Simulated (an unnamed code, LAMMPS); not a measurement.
# Amorphous carbon (100 atoms): a short ab initio trajectory, part 3 of 3

How do the atoms of amorphous carbon (100 atoms) move, and what local order do they keep?

unnamed code; Kohn-Sham DFT, revPBE, PAW (set soft_2), plane waves.

The cell: 100 C. The quench rate of 100 K/ps far exceeds what a furnace or splat quench reaches. The starting topology of bonds comes from the classical model.

So far. Step 4 (Dynamics started at 600 K): Over the second half of 112 fs the temperature averages 820 K with swings of 50 K r.m.s. The atoms reach a mean square displacement of 0.13 Å² at the end; the farthest move is 0.87 Å. The mean temperature of 820 K lies well off the 600 K of the input, so the thermostat hasn't yet brought the run to equilibrium. The count of bonds goes from 165 in the first frame to 172 in the last, by one set of cutoffs: 5 pairs passed out of them and 12 came within.

## (6) Single point at the last frame

The last frame is solved once more, with the analyses that the dynamics left out.

Input file input.yaml:

```yaml
crystal:
  lattice:
    - [8.8077, 0.0, 0.0]
    - [0.0, 8.8077, 0.0]
    - [0.0, 0.0, 8.8077]
  atoms:
    - { symbol: C, position: [0.81662, 0.06723, 0.37789] }
    - { symbol: C, position: [0.55943, 0.86863, 0.78859] }
    - { symbol: C, position: [0.99052, 0.99569, 0.84402] }
    - { symbol: C, position: [0.08718, 0.99662, 0.49656] }
    - { symbol: C, position: [0.86239, 0.62673, 0.1674] }
    - { symbol: C, position: [0.9009, 0.47801, 0.20033] }
    - { symbol: C, position: [0.62201, 0.86943, 0.33523] }
    - { symbol: C, position: [0.52871, 0.93675, 0.20553] }
    - { symbol: C, position: [0.62944, 0.56271, 0.81529] }
    - { symbol: C, position: [0.51628, 0.55969, 0.55164] }
    - { symbol: C, position: [0.91509, 0.55022, 0.88039] }
    - { symbol: C, position: [0.41081, 0.38607, 0.98568] }
    - { symbol: C, position: [0.51957, 0.64187, 0.20297] }
    - { symbol: C, position: [0.15545, 0.07129, 0.63095] }
    - { symbol: C, position: [0.73879, 0.32732, 0.46215] }
    - { symbol: C, position: [0.31176, 0.25209, 0.97798] }
    - { symbol: C, position: [0.3721, 0.54575, 0.46709] }
    - { symbol: C, position: [0.78655, 0.65993, 0.52324] }
    - { symbol: C, position: [0.24072, 0.26494, 0.12885] }
    - { symbol: C, position: [0.07075, 0.60578, 0.57277] }
    - { symbol: C, position: [0.5595, 0.48789, 0.19035] }
    - { symbol: C, position: [0.97255, 0.82613, 0.79419] }
    - { symbol: C, position: [0.08911, 0.18667, 0.15337] }
    - { symbol: C, position: [0.94738, 0.2603, 0.72328] }
    - { symbol: C, position: [0.96468, 0.23537, 0.02943] }
    - { symbol: C, position: [0.4588, 0.0704, 0.61071] }
    - { symbol: C, position: [0.8985, 0.55861, 0.56543] }
    - { symbol: C, position: [0.09687, 0.73407, 0.00802] }
    - { symbol: C, position: [0.24547, 0.40174, 0.24377] }
    - { symbol: C, position: [0.40868, 0.71233, 0.10292] }
    - { symbol: C, position: [0.5415, 0.13634, 0.87644] }
    - { symbol: C, position: [0.38898, 0.09838, 0.95658] }
    - { symbol: C, position: [0.94223, 0.05243, 0.99866] }
    - { symbol: C, position: [0.1472, 0.71401, 0.30887] }
    - { symbol: C, position: [0.56269, 0.40658, 0.04541] }
    - { symbol: C, position: [0.94016, 0.71253, 0.92867] }
    - { symbol: C, position: [0.12441, 0.65864, 0.15188] }
    - { symbol: C, position: [0.57207, 0.32043, 0.66494] }
    - { symbol: C, position: [0.24036, 0.22085, 0.58837] }
    - { symbol: C, position: [0.2079, 0.96882, 0.36887] }
    - { symbol: C, position: [0.19678, 0.91333, 0.05933] }
    - { symbol: C, position: [0.20302, 0.52536, 0.12964] }
    - { symbol: C, position: [0.85702, 0.03395, 0.74901] }
    - { symbol: C, position: [0.37379, 0.69155, 0.93757] }
    - { symbol: C, position: [0.04572, 0.94892, 0.26796] }
    - { symbol: C, position: [0.33083, 0.45322, 0.72588] }
    - { symbol: C, position: [0.85109, 0.3479, 0.1057] }
    - { symbol: C, position: [0.24985, 0.77517, 0.69359] }
    - { symbol: C, position: [0.15731, 0.35208, 0.52566] }
    - { symbol: C, position: [0.48569, 0.1937, 0.73016] }
    - { symbol: C, position: [0.47848, 0.09345, 0.25589] }
    - { symbol: C, position: [0.51008, 0.47107, 0.68714] }
    - { symbol: C, position: [0.19447, 0.2204, 0.85961] }
    - { symbol: C, position: [0.17557, 0.5451, 0.95619] }
    - { symbol: C, position: [0.83554, 0.83437, 0.54155] }
    - { symbol: C, position: [0.05939, 0.61185, 0.39657] }
    - { symbol: C, position: [0.37617, 0.79366, 0.58972] }
    - { symbol: C, position: [0.89229, 0.40992, 0.49268] }
    - { symbol: C, position: [0.70181, 0.18932, 0.93123] }
    - { symbol: C, position: [0.08946, 0.76534, 0.6622] }
    - { symbol: C, position: [0.66506, 0.7626, 0.00557] }
    - { symbol: C, position: [0.47573, 0.91105, 0.64894] }
    - { symbol: C, position: [0.74501, 0.92595, 0.40433] }
    - { symbol: C, position: [0.56688, 0.97158, 0.90326] }
    - { symbol: C, position: [0.12267, 0.34969, 0.35152] }
    - { symbol: C, position: [0.04288, 0.47362, 0.87404] }
    - { symbol: C, position: [0.0759, 0.00623, 0.11217] }
    - { symbol: C, position: [0.38486, 0.73019, 0.4301] }
    - { symbol: C, position: [0.98988, 0.4573, 0.34067] }
    - { symbol: C, position: [0.54883, 0.36686, 0.30871] }
    - { symbol: C, position: [0.15351, 0.06034, 0.8111] }
    - { symbol: C, position: [0.28108, 0.81957, 0.329] }
    - { symbol: C, position: [0.05256, 0.20674, 0.30231] }
    - { symbol: C, position: [0.32627, 0.09714, 0.34084] }
    - { symbol: C, position: [0.73071, 0.19609, 0.34544] }
    - { symbol: C, position: [0.32755, 0.52271, 0.88919] }
    - { symbol: C, position: [0.99073, 0.08082, 0.3673] }
    - { symbol: C, position: [0.84223, 0.89358, 0.69121] }
    [... 16 atom lines left out ...]
    - { symbol: C, position: [0.99082, 0.31632, 0.57545] }
    - { symbol: C, position: [0.76398, 0.04732, 0.01945] }
    - { symbol: C, position: [0.63388, 0.63128, 0.47707] }
    - { symbol: C, position: [0.35118, 0.1311, 0.50738] }
    - { symbol: C, position: [0.31335, 0.8045, 0.85131] }
    - { symbol: C, position: [0.79592, 0.1847, 0.74609] }
kpoints:
  mp_grid: { grid: [2, 2, 2] }
hamiltonian:
  xc: revpbe
scf:
  occupations: { method: fermi_dirac, width: 0.025 }
output:
  forces: true
  stress: true
  populations: intrinsic
  dos:
    method: { smearing: { sigma: 0.15 } }
    de: 0.1
    projected: { site_lists: { C: [C] } }
  eigenvalues: true
  write_density: true
  write_potential: true
  volumetric_format: npy
```

The run is started by

```
$ dft run input.yaml --threads 8 --pin off --max-ram 15872MiB --backend cpu --events-out ev --progress --plain --runs-dir out
```

Numbers of over 12 decimals in the logs are rounded to 6 here.

Output:

```text
[...]
Crystal: 100 atoms, lattice volume = 683.262 Å³
Basis set: ecut = 420 eV, 13301 PW (Γ), exchange–correlation on 120×120×120 points (8 copies of the dense FFT grid, shifted against one another)
Bands: 300, of which v1, the nominal top of the filled ones, is band 200 counted from 1 (199 counted from 0)
Symmetry: 1 space group operations
[...]
k-points: 8
[...]
SCF iter   1: F=—  HF=-25086.534425 eV  |F-HF|=—  |Δ(HF+E_count)|=         —  Δρ=1.85e-2  dr2=4.72e0  ethr=1.77e-3  ⟨swp⟩=6.0  Hψ=10146  notcnv=0  defer=474
[...]
SCF iter  10: F=-25085.819305 eV  HF=-25085.819305 eV  |F-HF|=2.34e-8  |Δ(HF+E_count)|=   5.08e-8  Δρ=1.85e-6  dr2=7.27e-8  ethr=2.50e-11  ⟨swp⟩=20.0  Hψ=20307  notcnv=0
SCF 1 converged in 10 iterations: F = -25085.819305 eV  dr2 = 7.27e-8
[...]
SCF converged after 10 iterations
Free energy (F): -25085.819305 eV
[...]
Internal energy: -25085.796017 eV  (E = F + TS)
E sigma→0 (E₀):  -25085.807661 eV
Entropy (-TS):   -0.023288 eV (-0.233 meV/atom)
Fermi energy:    10.877868 eV
[...]
--- Forces (eV/Å), atoms counted from 1 ---
  atom   1  C      0.90780125     0.11043178    -0.59135831
  atom   2  C     -0.62843025    -1.77074354    -1.32951332
  atom   3  C      0.48632992     1.29163624     1.08491094
  atom   4  C      1.11790239     1.28883528     2.28166344
  atom   5  C     -0.55718881    -2.53240988     1.46345132
  atom   6  C     -0.92779523    -0.09493537    -0.32026647
  atom   7  C     -2.65482876    -0.30701691    -1.58826711
  atom   8  C     -0.09145011     3.10700446    -0.45461627
  atom   9  C      0.08348085     1.06421040    -0.54998676
  atom  10  C      1.32573485    -0.35699574     0.27761730
  atom  11  C     -2.41269181     1.38244146    -0.32105491
  atom  12  C      1.44462349     2.45294437    -2.40512147
  atom  13  C     -0.28820038     1.08351194     0.22151508
  atom  14  C      1.00409036     2.07439407     0.04710748
[...]
atom  99  C     -0.82166217     2.50780623    -0.81806075
  atom 100  C     -0.62187759     0.45482474    -1.12401153
  max |Σ_I F_I| component: 8.40e-5 eV/Å
--- Stress (GPa, compression-positive) ---
        3.893596      -5.989698      -6.723999
       -5.989699      12.571079       0.967528
       -6.723998       0.967528       8.214386
  P = ⅓ Tr σ = 8.2264 GPa (82.264 kbar)
--- Band table (eV; the first three rows and the last of 8) ---
[...]
--- intrinsic populations: 100 sites ---
  site symbol       q [e]
     0      C      4.0466
     1      C      4.0214
     2      C      3.9795
[...]
99      C      4.0108
  spilling = 0.000000 (of n_electrons = 400.000000)
```

Wall time 61 s (8 threads of Arm Neoverse V1, shared host); peak memory 7.2 GiB.

Read from the output:

```
free energy                             : -25085.8193 eV
free energy per atom                    : -250.8582 eV/atom
SCF cycles                              : 10
pressure                                : 8.226 GPa
r.m.s. force component                  : 1.542 eV/Å
longest force                           : 6.395 eV/Å
Fermi energy                            : 10.88 eV
levels partly filled by over 2 per cent : 10
```

Neighbours are counted within 1.85 Å (C-C), the cutoffs taken from the dynamics.

Length of the force by element and coordination:

| element | coordination | atoms | mean length of the force (eV/Å) | spread | least | most |
| --- | --- | --- | --- | --- | --- | --- |
| C | all | 100 | 2.41 | 1.14 | 0.581 | 6.39 |
| C | 2 | 2 | 2.72 | 0.261 | 2.45 | 2.98 |
| C | 3 | 52 | 2.20 | 0.939 | 0.777 | 5.21 |
| C | 4 | 46 | 2.65 | 1.31 | 0.581 | 6.39 |

Intrinsic-atomic-orbital charges by element and coordination:

| element | coordination | atoms | mean charge (e) | spread | least | most |
| --- | --- | --- | --- | --- | --- | --- |
| C | all | 100 | 0 | 0.0363 | -0.114 | 0.101 |
| C | 2 | 2 | -0.0631 | 0.0128 | -0.0759 | -0.0502 |
| C | 3 | 52 | -0.0066 | 0.0433 | -0.114 | 0.101 |
| C | 4 | 46 | 0.0102 | 0.0201 | -0.0717 | 0.0633 |

Density of states as counts of states in windows of 1 eV (from the Fermi level), total and the larger projections:

| from (eV) | to (eV) | total | C p | C s |
| --- | --- | --- | --- | --- |
| -14 | -13 | 15.3 | 8.6 | 6.6 |
| -13 | -12 | 15.9 | 9.9 | 5.9 |
| -12 | -11 | 18.3 | 12.8 | 5.4 |
| -11 | -10 | 19.5 | 15.0 | 4.3 |
| -10 | -9 | 23.3 | 19.3 | 3.8 |
| -9 | -8 | 26.2 | 22.7 | 3.3 |
| -8 | -7 | 28.4 | 25.7 | 2.7 |
| -7 | -6 | 31.8 | 29.2 | 2.5 |
| -6 | -5 | 31.0 | 28.8 | 2.1 |
| -5 | -4 | 28.1 | 26.3 | 1.7 |
| -4 | -3 | 23.9 | 22.4 | 1.4 |
| -3 | -2 | 16.3 | 15.2 | 0.9 |
| -2 | -1 | 17.2 | 15.9 | 1.1 |
| -1 | 0 | 13.6 | 12.5 | 0.9 |
| 0 | 1 | 13.0 | 11.7 | 1.0 |
| 1 | 2 | 13.5 | 11.9 | 1.2 |
| 2 | 3 | 17.2 | 14.3 | 2.2 |
| 3 | 4 | 13.9 | 11.2 | 2.0 |
| 4 | 5 | 15.9 | 11.5 | 3.2 |

Between -22 and -14 eV lie 92 more states.

The levels nearest the highest filled one (over half full), pooled over k-points and spins:

| level less the highest filled one (eV) | occupation |
| --- | --- |
| -0.121 | 1.99 |
| -0.116 | 1.99 |
| -0.107 | 1.99 |
| -0.077 | 1.95 |
| -0.0052 | 1.37 |
| 0 | 1.28 |
| 0.0456 | 0.446 |
| 0.0456 | 0.445 |
| 0.0644 | 0.238 |
| 0.0962 | 0.073 |
| 0.0965 | 0.072 |
| 0.0991 | 0.065 |

Electrostatic potential energy in the ab plane at fractional z = 0.345, with atoms of C within 0.2 Å of it. With pseudopotentials it is smooth inside the atoms' cores, unlike the true potential.

Ten even steps from '0' (-57 eV) to '9' (14 eV), each cell a mean:
```
7787202799999998887789998
8788535899999974565589999
7788876579999840156789998
2479972048999850168999985
0168862038998765689999983
2365576568886226899999995
7751168888884005999999998
8763479998887347999999999
6457899999999889999999999
6458999999999999999999999
7779999999999999999999998
4789999986679999999999974
0589999861148899999999850
1577888861047668999999961
6631488985476226999999986
8610289999986227999999999
9743589999998778998999999
7667899999999867865699999
5248999999999744620279998
5358999878999756720279998
4689998414888888864567875
0589997102788999998523751
1689887425888999998513762
6788525788999999998756887
```
Columns run along a (8.8 Å; values clipped at the 3rd and 97th percentile), rows up along b (8.8 Å). Atoms in or near the plane, at fractional coordinates: C at (0.62, 0.87), C at (0.12, 0.35), C at (0.99, 0.46), C at (0.28, 0.82), C at (0.33, 0.10), C at (0.73, 0.20), C at (0.99, 0.08), C at (0.40, 0.44), C at (0.55, 0.73), C at (0.01, 0.80).

Valence density in the ab plane at fractional z = 0.345, with atoms of C within 0.2 Å of it. It is the smooth field of the valence electrons, not physical close to the nuclei.

Ten even steps from '0' (0.0 e/Å³) to '9' (2.1 e/Å³), each cell a mean:
```
4445786310000112234542112
3434577410000135676521001
5432357631000258986310012
7632258862001369753100025
8864357874112587421000026
7887666664335786200000025
4578753233336874100000012
3578731111124663100000001
3676410000011221000000001
4653100001100000000000002
5531000012210000000000013
7521000125531000000000136
8631101247852111000000258
8754322257875442100000247
5787642235666764100000123
2588731111234664111100001
2587410000012453222210000
3675200000001354445410001
5763100000001356788730002
8852001232112356788841114
9831013675322332347963236
9621014787432210014786567
8521246775321100002576557
6533577532110000013564235
```
Columns run along a (8.8 Å), rows up along b (8.8 Å). Atoms in or near the plane, at fractional coordinates: C at (0.62, 0.87), C at (0.12, 0.35), C at (0.99, 0.46), C at (0.28, 0.82), C at (0.33, 0.10), C at (0.73, 0.20), C at (0.99, 0.08), C at (0.40, 0.44), C at (0.55, 0.73), C at (0.01, 0.80).

Intrinsic-atomic-orbital charges run from -0.11 to +0.10 e. Within 0.4 eV of the Fermi level the largest share is C p (93 % of the projected weight).

A closer look about C23, which bears the longest force: 12 atoms, nearest first, numbered in the order of the input, with positions taken from that point.

| atom | x | y | z | distance (Å) | bonds | intrinsic-atomic-orbital charge (e) | Fx | Fy | Fz (eV/Å) |
| --- | --- | --- | --- | --- | --- | --- | --- | --- | --- |
| C23 | 0.00 | 0.00 | 0.00 | 0.00 | 4 | 0.03 | 2.68 | -0.27 | -5.80 |
| C73 | -0.32 | 0.18 | 1.31 | 1.36 | 3 | -0.03 | 1.35 | 2.55 | 1.05 |
| C19 | 1.34 | 0.69 | -0.22 | 1.52 | 3 | 0.07 | -1.23 | -0.52 | 2.02 |
| C25 | -1.10 | 0.43 | -1.09 | 1.61 | 4 | 0.00 | 1.79 | 0.06 | 0.12 |
| C67 | -0.12 | -1.59 | -0.36 | 1.63 | 4 | -0.01 | -2.93 | 1.27 | 2.22 |
| C33 | -1.29 | -1.18 | -1.36 | 2.22 | 4 | 0.01 | -1.73 | -0.43 | 2.21 |
| C77 | -0.87 | -0.93 | 1.88 | 2.27 | 4 | 0.01 | -3.74 | -3.26 | 3.34 |
| C65 | 0.30 | 1.44 | 1.75 | 2.28 | 4 | 0.04 | -0.91 | 0.59 | 1.45 |
| C45 | -0.38 | -2.09 | 1.01 | 2.36 | 4 | 0.04 | -0.23 | 0.79 | 1.89 |
| C29 | 1.38 | 1.89 | 0.80 | 2.47 | 4 | 0.01 | 1.98 | -1.46 | -2.22 |
| C16 | 1.96 | 0.58 | -1.54 | 2.56 | 4 | 0.01 | -0.30 | -1.80 | 3.18 |
| C47 | -2.10 | 1.42 | -0.42 | 2.57 | 3 | -0.08 | 1.48 | -1.10 | -0.25 |

The column of bonds counts only the pairs C-C within 1.85 Å; other neighbours, such as metal atoms beside each other in a compound, aren't counted, and periodic images can show an atom twice.

## (7) What came out

```yaml
mean_temperature_second_half: 820.2 K
temperature_swing_second_half: 50.45 K
mean_pressure_second_half: 8.789 GPa
free_energy_per_atom: -250.8582 eV/atom
pressure: 8.226 GPa
r_m_s_force_component: 1.542 eV/Å
wall_time_of_the_3_dft_runs: 7.1 min
```

**Reading.** Over the second half of 112 fs the temperature averages 820 K with swings of 50 K r.m.s. The mean temperature of 820 K lies well off the 600 K of the input, so the thermostat hasn't yet brought the run to equilibrium. The count of bonds goes from 165 in the first frame to 172 in the last, by one set of cutoffs: 5 pairs passed out of them and 12 came within. The run spans 0.11 ps, too short for its means to be equilibrium values. By these cutoffs 52 % of C atoms have 3 bonded neighbours. Read as hybridisation, 46 % of the carbon is sp3 and 52 % sp2.

10 levels are partly filled, by over 2 % (on the run's k-points): no clear gap opens at this level. Levels of broken or missing bonds inside a gap of the host would look the same.

**Limits.** The starting topology of bonds comes from the classical model; in DFT 5 of its 165 bonded pairs passed out of the cutoffs and 12 came within them. The stress is far from hydrostatic: its diagonal is 3.9, 12.6, 8.2 GPa, compression counted positive. The dynamics ran on a 1×1×1 mesh and the single point on 2×2×2, so their forces and energies differ by that too. The pressure of 8.2 GPa is that of one thermal frame at a volume set beforehand, without the kinetic term.

[Logs are printed without paths, hosts, clocks, repeated set-up lines and the standing remarks that a program may print on its own settings, such as how far it seeks lower states.]

[Hosts, paths, dates, database ids (printed as entryN), source tags and the programs' standing remarks are cut or masked in the printed files.]
